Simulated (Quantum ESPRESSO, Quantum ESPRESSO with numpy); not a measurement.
## Ag3TeBr (invented, antiperovskite type): Seebeck coefficient, 600 K against p-type doping, fitted and tested on a withheld row

System: Ag3TeBr (invented, antiperovskite type), 1 Br, 1 Te and 3 Ag in the cell, space group Pm-3m. Cell as run: a = 5.370, b = 5.370, c = 5.370 Å, angles 90.0, 90.0, 90.0°, 5 atoms. From the study “Ag3TeBr (invented, antiperovskite type): band edges, effective masses and transport”.

Method: DFT PBE, scalar-relativistic, plane waves, SSSP efficiency pseudopotentials (Quantum ESPRESSO 7.5). Settings shared by all rows: cutoff 45 Ry. At 300 K and 1e18 cm⁻³ the holes give a Lorenz number of 2.17e-8 V²/K², against 1.86e-8 for one parabolic band: non-parabolic or further bands raise it, and so does an edge that the interpolation resolves poorly, so the value is rough. Semilocal functionals usually give gaps that are too small, and light masses that are too light along with them. Spin–orbit coupling is left out, which can shift and split bands of the heavier elements. The structure was built on a prototype and is not known to exist; its stability against other structures was not tested.

Mean of the diagonal.

Results; the value marked ? is withheld:

| p-type doping (cm⁻³) | Seebeck coefficient, 600 K (μV/K) |
| --- | --- |
| 1.000e17 | 995.7 |
| 1.000e18 | ? |
| 3.000e18 | 702.9 |
| 1.000e19 | 599.3 |
| 3.000e19 | 505.0 |
| 1.000e20 | 402.5 |
| 3.000e20 | 311.2 |
| 1.000e21 | 216.8 |

Q: Choose a law, fit it, and give the withheld Seebeck coefficient, 600 K (p-type doping = 1.000e18 cm⁻³).

**Law.** For a non-degenerate semiconductor the Seebeck coefficient moves by (k/e) ln 10 = 198 μV/K for each decade of carriers, a straight line in log10 n. Only rows with |S| over 200 μV/K (a picked bound, near the onset of degeneracy) and past any maximum of |S| are used. In symbols, S = c0 + c1 log10 n, with Seebeck coefficient, 600 K in μV/K.

**Fit.** Least squares on 7 rows: the means are 19.3473 for log10 n and 533.343 for the value; the sums about the means are Sxx = 10.8383 and Sxy = -2118.95. So c1 = Sxy/Sxx = -195.505 and c0 = 533.343 − c1 × 19.3473 = 4315.83.

| p-type doping (cm⁻³) | log10 n | computed | fit | computed − fit |
| --- | --- | --- | --- | --- |
| 1.000e17 | 17 | 995.7 | 992.24 | 3.46 |
| 3.000e18 | 18.477 | 702.9 | 703.48 | -0.58 |
| 1.000e19 | 19 | 599.3 | 601.24 | -1.94 |
| 3.000e19 | 19.477 | 505.0 | 507.98 | -2.98 |
| 1.000e20 | 20 | 402.5 | 405.73 | -3.23 |
| 3.000e20 | 20.477 | 311.2 | 312.47 | -1.27 |
| 1.000e21 | 21 | 216.8 | 210.23 | 6.57 |

The slope is -196 μV/K a decade, 99 % of the non-degenerate 198.

**Prediction.** At p-type doping = 1.000e18 cm⁻³, log10 n = 18, so the law predicts 796.74 μV/K. The computed value is 797.5 μV/K, 0.76 above the prediction (0.1 % of it). The row lies between fitted rows, so this is an interpolation. The miss is smaller than the rms residual of the fit, 3.38.

Measured cost of this study's runs, whether or not they are used above (Quantum ESPRESSO's pw.x, PBE, Ag3TeBr, 5 atoms, cutoff 45 Ry), all on 4 MPI ranks of Intel Xeon Platinum 8488C (Sapphire Rapids), shared host:

| run | k-mesh | dense mesh | runs | wall time |
| --- | --- | --- | --- | --- |
| SCF | 4×4×4 | – | 1 | 47 s |
| cell relaxation | 6×6×6 | – | 1 | 12 min |
| SCF | 6×6×6 | – | 1 | 55 s |
| states at fixed density | 10×10×10 | 10×10×10 | 1 | 44 s |
| bands at fixed density | – | – | 4 | 19 s to 1.8 min each |

Each time is that of one step. Some steps read the files of earlier runs, which need not all be listed here.

[Hosts, paths, dates, database ids (printed as entryN), source tags and the programs' standing remarks are cut or masked in the printed files.]
